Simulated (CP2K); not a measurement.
Consider vinylacetonitrile at its PBE geometry (Å).

```xyz
10

C    -1.4804   -0.8177   -0.0427
C    -0.3718   -0.2712   -0.5451
C     0.8715    0.0221    0.2660
C     1.2376    1.4391    0.2239
N     1.5132    2.5692    0.1729
H    -2.3439   -1.0186   -0.6763
H    -1.5668   -1.0824    1.0128
H    -0.3194   -0.0065   -1.6034
H     1.7279   -0.5546   -0.1228
H     0.7323   -0.2794    1.3148
```

Method: CP2K XAS_TDP, all-electron GAPW, PBEh(45%), aug-cc-pVDZ, TDA, GW2X-corrected core level, no relativity.

Q: Predict the bright core excitations at the C K edge.

Leading lines: C1 287.18 eV, C2 287.26 eV, C3 291.38 eV and C4 289.16 eV. The leading line of an atom is its first one with 35 % of the strongest within 2.5 eV of its lowest line over the strength cut. Core ionisation energies at this level: C2 292.84, C3 293.85, C1 292.68 and C4 293.88 eV.

The first six lines of each atom computed with a strength over 0.0015:

```csv
atom,energy (eV),states,"strength, one atom",above the computed threshold
C1 (bonded to C and 2 H),287.18,1,0.0503,
,290.49,1,0.0062,
,290.88,1,0.0186,
,291.95,1,0.0033,
,292.06,1,0.0039,
,292.19,1,0.0037,
C2 (bonded to 2 C and H),287.26,1,0.0524,
,290.66,1,0.0108,
,291.18,1,0.0118,
,291.51,1,0.0081,
,293.31,1,0.0039,yes
,293.44,1,0.0075,yes
C3 (bonded to 2 C and 2 H),290.83,1,0.0024,
,291.38,1,0.0081,
,291.43,1,0.0145,
,292.48,1,0.0077,
,292.80,1,0.0116,
,293.08,1,0.0131,
C4 (bonded to C and N),289.16,1,0.0528,
,289.24,1,0.0554,
,291.81,1,0.0017,
,291.96,1,0.0039,
,293.78,1,0.0028,
,293.92,1,0.0047,yes
```

Lines are vertical, at one geometry, with no vibrational structure. GW2X ionisation energies and lines can be off by 1 to 2 eV either way, and a good line position may hide errors that cancel. These values hold no scalar relativity, about 0.1 eV for C 1s. Rydberg lines, and the discretised continuum above threshold, depend on the basis and the box.

Measured cost: 26 s on 2 threads of Arm Neoverse V1, shared host (CP2K, core-level spectrum, PBEh(45%), all-electron, C4H5N, 10 atoms, basis aug-cc-pVDZ).

[Banner, clock and machine lines of the logs are left out without a mark of their own.]

[Logs are printed without paths, hosts, clocks, repeated set-up lines and the standing remarks that a program may print on its own settings, such as how far it seeks lower states.]

[Hosts, paths, dates, database ids (printed as entryN), source tags and the programs' standing remarks are cut or masked in the printed files.]
